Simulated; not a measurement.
# Random rutile alloy of IrO2 and SiO2 (96 atoms): geometry optimisation

Wanted: the relaxed structure of random rutile alloy of IrO2 and SiO2 (96 atoms) and its electronic structure.

Calculated with an electronic-structure code; Kohn-Sham DFT, PBE, PAW (set soft_2), plane waves.

## 1. Set-up

The cell holds 96 atoms: 16 Si, 64 O and 16 Ir. Cell: a = 8.677 Å, b = 8.677 Å, c = 11.638 Å, α = 90.0°, β = 90.0°, γ = 90.0°. It derives from IrO2 (rutile) and SiO2, repeated 2×2×4. Rutile IrO2, 2 x 2 x 4 conventional cells, 16 of 32 Ir sites given to Si at random (x = 0.500), lattice by Vegard's rule (cell 4.338, 4.338, 2.909, 90, 90, 90); every coordinate displaced by a Gaussian of 0.07 Å.

Before any run, some limits are plain. The host structure and its lattice constant were typed by rule, without a check against the phase diagram. The main run has no spin polarisation, so moments on Ir can't form in it, and no Hubbard term. Spin–orbit coupling is left out, which matters for the levels of the heavy elements.

## 2. Single point at the start

A single point comes first, to see the forces before anything moves.

input.yaml reads:

```yaml
crystal:
  lattice:
    - [8.677, 0.0, 0.0]
    - [0.0, 8.677, 0.0]
    - [0.0, 0.0, 11.638]
  atoms:
    - { symbol: Si, position: [0.01703, 0.01709, 0.0029] }
    - { symbol: Si, position: [0.24927, 0.24694, 0.12538] }
    - { symbol: O, position: [0.1461, 0.1445, 0.98858] }
    - { symbol: O, position: [0.33617, 0.35729, 0.00601] }
    - { symbol: O, position: [0.10523, 0.40739, 0.13225] }
    - { symbol: O, position: [0.40602, 0.09794, 0.1297] }
    - { symbol: Ir, position: [0.00011, 0.00457, 0.25321] }
    - { symbol: Ir, position: [0.25419, 0.2426, 0.36587] }
    - { symbol: O, position: [0.15076, 0.15143, 0.25637] }
    - { symbol: O, position: [0.33459, 0.3354, 0.24583] }
    - { symbol: O, position: [0.08295, 0.39362, 0.37003] }
    - { symbol: O, position: [0.40763, 0.08793, 0.38128] }
    - { symbol: Ir, position: [0.98764, 0.99494, 0.50401] }
    - { symbol: Ir, position: [0.25508, 0.23637, 0.63019] }
    - { symbol: O, position: [0.14031, 0.13965, 0.51126] }
    - { symbol: O, position: [0.34553, 0.3634, 0.51156] }
    - { symbol: O, position: [0.08661, 0.41404, 0.62254] }
    - { symbol: O, position: [0.40047, 0.09558, 0.61864] }
    - { symbol: Si, position: [0.01121, 0.00885, 0.75087] }
    - { symbol: Ir, position: [0.2578, 0.2304, 0.87313] }
    - { symbol: O, position: [0.15098, 0.15143, 0.74901] }
    - { symbol: O, position: [0.33739, 0.34666, 0.75512] }
    - { symbol: O, position: [0.10341, 0.38802, 0.86637] }
    - { symbol: O, position: [0.40672, 0.08413, 0.88183] }
    - { symbol: Si, position: [0.99547, 0.49074, 0.00095] }
    - { symbol: Si, position: [0.26289, 0.73475, 0.11733] }
    - { symbol: O, position: [0.15817, 0.66147, 0.00355] }
    - { symbol: O, position: [0.35141, 0.84604, 0.00407] }
    - { symbol: O, position: [0.08516, 0.91308, 0.11858] }
    - { symbol: O, position: [0.41048, 0.60265, 0.12144] }
    - { symbol: Si, position: [0.01088, 0.50009, 0.25267] }
    - { symbol: Si, position: [0.24992, 0.74934, 0.38639] }
    - { symbol: O, position: [0.14197, 0.64864, 0.24767] }
    - { symbol: O, position: [0.35188, 0.84695, 0.25207] }
    - { symbol: O, position: [0.09954, 0.89678, 0.36881] }
    - { symbol: O, position: [0.39453, 0.58505, 0.37738] }
    - { symbol: Ir, position: [0.98914, 0.49233, 0.4981] }
    - { symbol: Ir, position: [0.25577, 0.75285, 0.62338] }
    - { symbol: O, position: [0.1529, 0.63626, 0.50437] }
    - { symbol: O, position: [0.35011, 0.85802, 0.48683] }
    - { symbol: O, position: [0.107, 0.90702, 0.62822] }
    - { symbol: O, position: [0.41929, 0.59438, 0.62961] }
    - { symbol: Ir, position: [0.00872, 0.508, 0.74881] }
    - { symbol: Si, position: [0.24835, 0.75501, 0.8675] }
    - { symbol: O, position: [0.14826, 0.65869, 0.74284] }
    - { symbol: O, position: [0.33539, 0.84732, 0.75455] }
    - { symbol: O, position: [0.09863, 0.89122, 0.85999] }
    - { symbol: O, position: [0.41024, 0.59756, 0.88688] }
    - { symbol: Si, position: [0.49783, 0.99854, 0.99928] }
    - { symbol: Ir, position: [0.75189, 0.25725, 0.13067] }
    - { symbol: O, position: [0.65413, 0.14267, 0.00165] }
    - { symbol: O, position: [0.84441, 0.35036, 0.99036] }
    - { symbol: O, position: [0.58887, 0.40507, 0.12084] }
    - { symbol: O, position: [0.90419, 0.092, 0.12547] }
    - { symbol: Si, position: [0.50654, 0.99526, 0.24568] }
    - { symbol: Ir, position: [0.75207, 0.25814, 0.37351] }
    - { symbol: O, position: [0.66659, 0.14297, 0.24738] }
    - { symbol: O, position: [0.84886, 0.33169, 0.24781] }
    - { symbol: O, position: [0.58901, 0.3993, 0.37731] }
    - { symbol: O, position: [0.90049, 0.09094, 0.38338] }
    - { symbol: Ir, position: [0.49745, 0.01994, 0.49448] }
    - { symbol: Ir, position: [0.75059, 0.25323, 0.63472] }
    - { symbol: O, position: [0.64218, 0.14982, 0.49539] }
    - { symbol: O, position: [0.8526, 0.3599, 0.49867] }
    - { symbol: O, position: [0.61187, 0.41178, 0.6305] }
    - { symbol: O, position: [0.88937, 0.09401, 0.62181] }
    - { symbol: Si, position: [0.50782, 0.98678, 0.75125] }
    - { symbol: Si, position: [0.74006, 0.25408, 0.86827] }
    - { symbol: O, position: [0.65669, 0.14595, 0.74405] }
    - { symbol: O, position: [0.84882, 0.34761, 0.74866] }
    - { symbol: O, position: [0.60979, 0.40311, 0.87712] }
    - { symbol: O, position: [0.90692, 0.0886, 0.86843] }
    - { symbol: Ir, position: [0.49425, 0.50612, 0.00584] }
    - { symbol: Si, position: [0.75773, 0.75807, 0.12755] }
    - { symbol: O, position: [0.66235, 0.66236, 0.99994] }
    - { symbol: O, position: [0.85487, 0.85148, 0.99667] }
    - { symbol: O, position: [0.5902, 0.90584, 0.12359] }
    - { symbol: O, position: [0.90077, 0.59075, 0.12681] }
    [... 12 atom lines left out ...]
    - { symbol: Si, position: [0.48883, 0.50265, 0.747] }
    - { symbol: Ir, position: [0.74807, 0.75301, 0.87714] }
    - { symbol: O, position: [0.64941, 0.64503, 0.76015] }
    - { symbol: O, position: [0.84334, 0.84626, 0.74711] }
    - { symbol: O, position: [0.61056, 0.91294, 0.88572] }
    - { symbol: O, position: [0.91492, 0.59931, 0.88166] }
kpoints:
  mp_grid: { grid: [2, 2, 1] }
hamiltonian:
  xc: pbe
scf:
  occupations: { method: fermi_dirac, width: 0.05 }
output:
  forces: true
```

The run is started by

```sh
dft run input.yaml --threads 4 --pin off --max-ram 15872MiB --backend cpu --events-out ev --progress --plain --runs-dir out
```

Numbers of over 12 decimals in the logs are rounded to 6 here.

What it wrote:

```text
Engine: dft, aarch64-unknown-linux-gnu
Pseudopotentials: kind: paw
Pseudopotential: Si, paw, valence charge 4, recommended cutoff 420 eV (normal), Si.paw
Pseudopotential: O, paw, valence charge 6, recommended cutoff 420 eV (normal), O.paw
Pseudopotential: Ir, paw, valence charge 17, recommended cutoff 420 eV (normal), Ir.paw
[... 5 lines on functional and potentials left out ...]
Crystal: 96 atoms, lattice volume = 876.229 Å³
Basis set: ecut = 420 eV, 17215 PW (Γ), exchange–correlation on 120×120×160 points (8 copies of the dense FFT grid, shifted against one another)
Bands: 456, of which v1, the nominal top of the filled ones, is band 360 counted from 1 (359 counted from 0)
Symmetry: 1 space group operations
Space group: P1 (ITA 1), of the structure as read, at distance tolerance 9.6e-5 Å
k-points: 4
[... 7 lines on functional and potentials left out ...]
Initial density: superposition of atomic densities (neutral atoms: chi_scale 0, normalization atom), corrected by the library's trained network
Initial wavefunctions: pseudopotential atomic-orbital guess
Functional: x = pbe(κ = 0.804, μ = 0.219515), c = pbe(β = 0.066725)
SCF iter   1: F=—  HF=-237411.634089 eV  |F-HF|=—  |Δ(HF+E_count)|=         —  Δρ=1.30e-2  dr2=3.48e0  ethr=1.77e-3  ⟨swp⟩=6.0  Hψ=7374  notcnv=0  defer=28
preconditioner: auto → Kerker (q_TF=auto, 2.640 Å⁻¹)  [metal: Δε(μ)=0.005 eV  Ē_g=14.472 eV  σ=0.050 eV  W_gap=0.02  n_scr=268 (ndim 8)  ℏωp=30.5 eV  f_vac=0.001  D(μ)=30.56/eV (n_scr^D=228)]
SCF iter   2: F=—  HF=-237411.455542 eV  |F-HF|=—  |Δ(HF+E_count)|=   1.79e-1  Δρ=5.84e-3  dr2=1.08e0  ethr=4.84e-4  ⟨swp⟩=1.2  Hψ=2102  notcnv=0  defer=224
SCF iter   3: F=—  HF=-237411.376832 eV  |F-HF|=—  |Δ(HF+E_count)|=   7.87e-2  Δρ=1.73e-3  dr2=1.95e-1  ethr=1.50e-4  ⟨swp⟩=2.0  Hψ=1511  notcnv=0  defer=296
SCF iter   4: F=—  HF=-237411.357960 eV  |F-HF|=—  |Δ(HF+E_count)|=   1.89e-2  Δρ=8.04e-4  dr2=4.65e-2  ethr=2.70e-5  ⟨swp⟩=1.0  Hψ=1492  notcnv=0  defer=296
SCF iter   5: F=—  HF=-237411.353114 eV  |F-HF|=—  |Δ(HF+E_count)|=   4.85e-3  Δρ=5.17e-4  dr2=1.24e-2  ethr=6.46e-6  ⟨swp⟩=1.0  Hψ=1492  notcnv=0  defer=296
SCF iter   6: F=—  HF=-237411.351772 eV  |F-HF|=—  |Δ(HF+E_count)|=   1.34e-3  Δρ=2.90e-4  dr2=2.77e-3  ethr=1.73e-6  ⟨swp⟩=2.8  Hψ=2411  notcnv=0  defer=296
SCF iter   7: F=—  HF=-237411.351395 eV  |F-HF|=—  |Δ(HF+E_count)|=   3.78e-4  Δρ=1.75e-4  dr2=7.68e-4  ethr=3.85e-7  ⟨swp⟩=2.0  Hψ=1724  notcnv=0  defer=296
SCF iter   8: F=—  HF=-237411.351321 eV  |F-HF|=—  |Δ(HF+E_count)|=   7.31e-5  Δρ=6.71e-5  dr2=1.57e-4  ethr=1.07e-7  ⟨swp⟩=2.5  Hψ=2792  notcnv=0  defer=296
SCF iter   9: F=—  HF=-237411.351294 eV  |F-HF|=—  |Δ(HF+E_count)|=   2.75e-5  Δρ=3.49e-5  dr2=3.36e-5  ethr=2.17e-8  ⟨swp⟩=2.2  Hψ=2135  notcnv=0  defer=296
SCF iter  10: F=—  HF=-237411.350280 eV  |F-HF|=—  |Δ(HF+E_count)|=   1.01e-3  Δρ=1.70e-5  dr2=6.44e-6  ethr=4.67e-9  ⟨swp⟩=2.2  Hψ=3104  notcnv=0  defer=332
SCF iter  11: F=—  HF=-237411.350279 eV  |F-HF|=—  |Δ(HF+E_count)|=   8.44e-7  Δρ=6.86e-6  dr2=1.64e-6  ethr=8.95e-10  ⟨swp⟩=2.0  Hψ=1928  notcnv=0  defer=332
SCF iter  12: F=—  HF=-237411.350279 eV  |F-HF|=—  |Δ(HF+E_count)|=   1.69e-7  Δρ=3.81e-6  dr2=3.80e-7  ethr=2.28e-10  ⟨swp⟩=3.0  Hψ=2949  notcnv=0  defer=332
SCF iter  13: F=—  HF=-237411.350279 eV  |F-HF|=—  |Δ(HF+E_count)|=   3.73e-8  Δρ=1.84e-6  dr2=1.19e-7  ethr=1.39e-11  ⟨swp⟩=3.0  Hψ=4620  notcnv=0
SCF iter  14: F=-237411.350279 eV  HF=-237411.350279 eV  |F-HF|=1.33e-8  |Δ(HF+E_count)|=   1.12e-8  Δρ=9.10e-7  dr2=1.71e-8  ethr=1.39e-11  ⟨swp⟩=3.0  Hψ=4205  notcnv=0
SCF 1 converged in 14 iterations: F = -237411.350279 eV  dr2 = 1.71e-8
  greatest PAW one-centre occupation: 1.000 electrons in one spin orbital (limit 2), on the Ir atom at site 60 (counted from 0), in its partial waves of l = 1
SCF converged after 14 iterations
Free energy (F): -237411.350279 eV
Harris-Foulkes:  -237411.350279 eV  (|F-HF|=1.33e-8)
Internal energy: -237411.080112 eV  (E = F + TS)
E sigma→0 (E₀):  -237411.215195 eV
Entropy (-TS):   -0.270167 eV (-2.814 meV/atom)
Fermi energy:    14.077029 eV
--- Per-component energies (eV) ---
  E_band       = -3090.223637
  E_kinetic    = 22180.747128
  E_local      = -57802.800938  (includes V_loc(G=0)·N_el)
  E_nonlocal   = 4637.784436
  E_hartree    = 22810.515022
  E_xc         = -9928.876222
  E_vxc        = -11633.761391  (∫ρ·V_xc dr)
  E_paw        = -165946.999672  (= ΣΔE_a)
  E_vpaw       = -6093.387157  (= ΣTr[D̂ρ^β])
  E_aug_tail   = 0.161324  (compensation charges beyond the density's cutoff)
  E_ewald      = -53361.611190
  E_smearing   = -0.270167  (= −TS)
  E_closure    = -0.000000  (closes the sum)
  Σ components = -237411.350279   (vs F -237411.350279, Δ=0.00e0)
--- Forces (eV/Å), atoms counted from 1 ---
  atom   1  Si    -4.79603769    -4.23148490    -0.89568234
  atom   2  Si     0.38158484     0.64586615    -0.70298687
  atom   3  O      0.28329236     0.10524446     6.22032570
  atom   4  O     -1.68815561    -3.34877175     1.61237522
  atom   5  O     -1.11546360    -1.05149889    -1.43282664
  atom   6  O     -0.81401044     0.42221980    -0.87622916
  atom   7  Ir    -1.34367217    -2.25429730    -1.71477458
  atom   8  Ir    -1.95276973     0.60090427    14.18629564
  atom   9  O     -0.46450332    -0.55290923    -7.45452589
  atom  10  O      2.62809866     2.62707112    -5.97043616
  atom  11  O      0.90624069    -0.27821286    -2.88277310
  atom  12  O     -5.45824651     5.32314495   -13.01352922
  atom  13  Ir     3.46199485    -3.21382284     0.36778833
  atom  14  Ir    -3.99813775     6.98082357    -4.69034830
[...]
atom  95  O     -4.19367065     2.37062604    -2.09377814
  atom  96  O      0.03480333    -0.42281498     1.93694944
  max |Σ_I F_I| component: 4.57e-5 eV/Å
```

Elapsed: 61 s, on 4 threads of Arm Neoverse V1, shared host; peak memory 6.5 GiB; 3.9 min of CPU time.

The column dr2 measures how far the density is from self-consistency, as an energy; F and HF (Harris–Foulkes) agree once it is small.

Numbers from this run:

```
free energy            : -237411.3503 eV
free energy per atom   : -2473.0349 eV/atom
SCF cycles             : 14
r.m.s. force component : 3.446 eV/Å
longest force          : 15.13 eV/Å
Fermi energy           : 14.08 eV
```

The r.m.s. force component of 3.4 eV/Å sets the starting point.

Neighbours are counted within 2.48 Å (O-Ir), 2.16 Å (O-Si).

Length of the force by element and coordination:

| element | coordination | atoms | mean length of the force (eV/Å) | spread | least | most |
| --- | --- | --- | --- | --- | --- | --- |
| Ir | all | 16 | 8.17 | 3.76 | 3.13 | 15.1 |
| O | all | 64 | 4.84 | 2.73 | 0.610 | 15.1 |
| O | 2 | 1 | 4.21 | 0 | 4.21 | 4.21 |
| O | 3 | 63 | 4.85 | 2.75 | 0.610 | 15.1 |
| Si | all | 16 | 2.60 | 1.60 | 0.908 | 6.46 |
| Si | 5 | 1 | 2.81 | 0 | 2.81 | 2.81 |
| Si | 6 | 15 | 2.58 | 1.65 | 0.908 | 6.46 |

## 3. Relaxation

With the cell held, the atoms are moved downhill towards a nearby minimum.

input.yaml, as its differences from that of step 2:

```diff
@@ -15 +15,4 @@
   forces: true
+relax:
+  f_tol: 0.05
+  max_steps: 120
```

What it wrote:

```text
[...]
Crystal: 96 atoms, lattice volume = 876.229 Å³
Basis set: ecut = 420 eV, 17215 PW (Γ), exchange–correlation on 120×120×160 points (8 copies of the dense FFT grid, shifted against one another)
Bands: 456, of which v1, the nominal top of the filled ones, is band 360 counted from 1 (359 counted from 0)
Symmetry: 1 space group operations
[...]
k-points: 4
[...]
SCF iter   1: F=—  HF=-237411.634089 eV  |F-HF|=—  |Δ(HF+E_count)|=         —  Δρ=1.30e-2  dr2=3.48e0  ethr=1.77e-3  ⟨swp⟩=6.0  Hψ=7374  notcnv=0  defer=28
[...]
SCF iter   9: F=-237411.350255 eV  HF=-237411.350284 eV  |F-HF|=2.88e-5  |Δ(HF+E_count)|=   1.92e-5  Δρ=3.54e-5  dr2=3.45e-5  ethr=8.68e-9  ⟨swp⟩=2.8  Hψ=4948  notcnv=0
SCF 1 converged in 9 iterations: F = -237411.350255 eV  dr2 = 3.45e-5
[...]
relax step   1: F+E_penalty+E_count = -237411.35025508 eV  Δ(F+E_penalty+E_count) = +0.000e0 eV  max|allowed force component| = 1.419e1 eV/Å  Δτ_max = 0.0000 Å  (9 SCF iters, dr2 threshold 6.25e-5 eV, accepted)
[...]
relax step   2: F+E_penalty+E_count = -237438.94759464 eV  Δ(F+E_penalty+E_count) = -2.760e1 eV  max|allowed force component| = 4.309e0 eV/Å  Δτ_max = 0.1989 Å  (10 SCF iters, dr2 threshold 1.00e-4 eV, accepted)
[...]
relax step   3: F+E_penalty+E_count = -237447.19775007 eV  Δ(F+E_penalty+E_count) = -8.250e0 eV  max|allowed force component| = 7.493e-1 eV/Å  Δτ_max = 0.2000 Å  (8 SCF iters, dr2 threshold 1.00e-4 eV, accepted)
relax step   4: F+E_penalty+E_count = -237447.34585657 eV  Δ(F+E_penalty+E_count) = -1.481e-1 eV  max|allowed force component| = 4.035e-1 eV/Å  Δτ_max = 0.0685 Å  (8 SCF iters, dr2 threshold 3.51e-5 eV, accepted)
relax step   5: F+E_penalty+E_count = -237447.36469887 eV  Δ(F+E_penalty+E_count) = -1.884e-2 eV  max|allowed force component| = 7.895e-2 eV/Å  Δτ_max = 0.0187 Å  (8 SCF iters, dr2 threshold 1.02e-5 eV, accepted)
relax step   6: F+E_penalty+E_count = -237447.36250234 eV  Δ(F+E_penalty+E_count) = +2.197e-3 eV  max|allowed force component| = 5.964e-2 eV/Å  Δτ_max = 0.0227 Å  (9 SCF iters, rejected (line search))
[...]
relax step   7: F+E_penalty+E_count = -237447.36744996 eV  Δ(F+E_penalty+E_count) = -2.751e-3 eV  max|allowed force component| = 9.766e-3 eV/Å  Δτ_max = 0.0088 Å  (8 SCF iters, accepted)
SCF converged after 8 iterations
Free energy (F): -237447.367450 eV
[...]
Internal energy: -237447.141930 eV  (E = F + TS)
E sigma→0 (E₀):  -237447.254690 eV
Entropy (-TS):   -0.225520 eV (-2.349 meV/atom)
Fermi energy:    13.521461 eV
[...]
--- Forces (eV/Å), atoms counted from 1 ---
  atom   1  Si    -0.00536166     0.00060141     0.00641445
  atom   2  Si     0.00736089     0.00260332     0.00322465
  atom   3  O     -0.00021080    -0.00001320    -0.00010131
  atom   4  O     -0.00348962    -0.00347681     0.00315254
  atom   5  O     -0.00121984    -0.00208878     0.00424177
  atom   6  O     -0.00491908    -0.00335075     0.00215694
  atom   7  Ir     0.00032082     0.00141841     0.00255278
  atom   8  Ir    -0.00391461    -0.00543866     0.00349944
  atom   9  O     -0.00012674     0.00113518     0.00355717
  atom  10  O      0.00025136    -0.00320777    -0.00607830
  atom  11  O      0.00259322    -0.00385528     0.00045759
  atom  12  O      0.00484065    -0.00141566    -0.00001331
  atom  13  Ir    -0.00101109     0.00498242    -0.00242389
  atom  14  Ir    -0.00348479     0.00582033    -0.00488808
[...]
atom  95  O      0.00098222    -0.00079066     0.00036067
  atom  96  O      0.00009115     0.00057048    -0.00066867
  max |Σ_I F_I| component: 5.18e-5 eV/Å
--- Relaxed structure (7 steps of the walk, 6 accepted, 0 SCFs on fresh bases) ---
  F+E_penalty+E_count = -237447.36744996 eV   max|allowed force component| = 9.766e-3 eV/Å
  atoms:
    - { symbol: Si, position: [0.00239305, -0.00892393, -0.004092] }
    - { symbol: Si, position: [0.252177, 0.241199, 0.119556] }
    - { symbol: O, position: [0.148329, 0.141823, 1.013649] }
    - { symbol: O, position: [0.347731, 0.340656, 0.011613] }
[...]
- { symbol: O, position: [0.911749, 0.599099, 0.894313] }
```

It took 4.8 min on 4 threads; peak memory 6.6 GiB; 18 min of CPU time.

Step by step:

| step | energy less that of the first step (eV) | largest force component (eV/Å) |
| --- | --- | --- |
| 1 | 0.0000 | 14.1862 |
| 2 | -27.5973 | 4.3086 |
| 3 | -35.8475 | 0.7493 |
| 4 | -35.9956 | 0.4035 |
| 5 | -36.0144 | 0.0789 |
| 6 | -36.0122 | 0.0596 |
| 7 | -36.0172 | 0.0098 |

Relaxation step 6 was tried and not accepted.

The atoms that moved most (Å):

| atom | dx | dy | dz | length |
| --- | --- | --- | --- | --- |
| O23 | -0.038 | 0.168 | 0.326 | 0.369 |
| O45 | 0.070 | 0.051 | 0.295 | 0.307 |
| O9 | 0.078 | 0.002 | -0.297 | 0.307 |
| O39 | 0.022 | 0.220 | -0.197 | 0.296 |
| O3 | 0.019 | -0.023 | 0.292 | 0.293 |
| O18 | 0.097 | -0.081 | 0.264 | 0.293 |
| O69 | -0.054 | -0.047 | 0.278 | 0.287 |
| O29 | 0.162 | -0.189 | -0.131 | 0.282 |

The relaxation changed the energy by -375 meV/atom, and atoms moved by 0.19 Å r.m.s., 0.37 Å at most.

[end of part 1 of 2]

[Logs are printed without paths, hosts, clocks, repeated set-up lines and the standing remarks that a program may print on its own settings, such as how far it seeks lower states.]

[Hosts, paths, dates, database ids (printed as entryN), source tags and the programs' standing remarks are cut or masked in the printed files.]
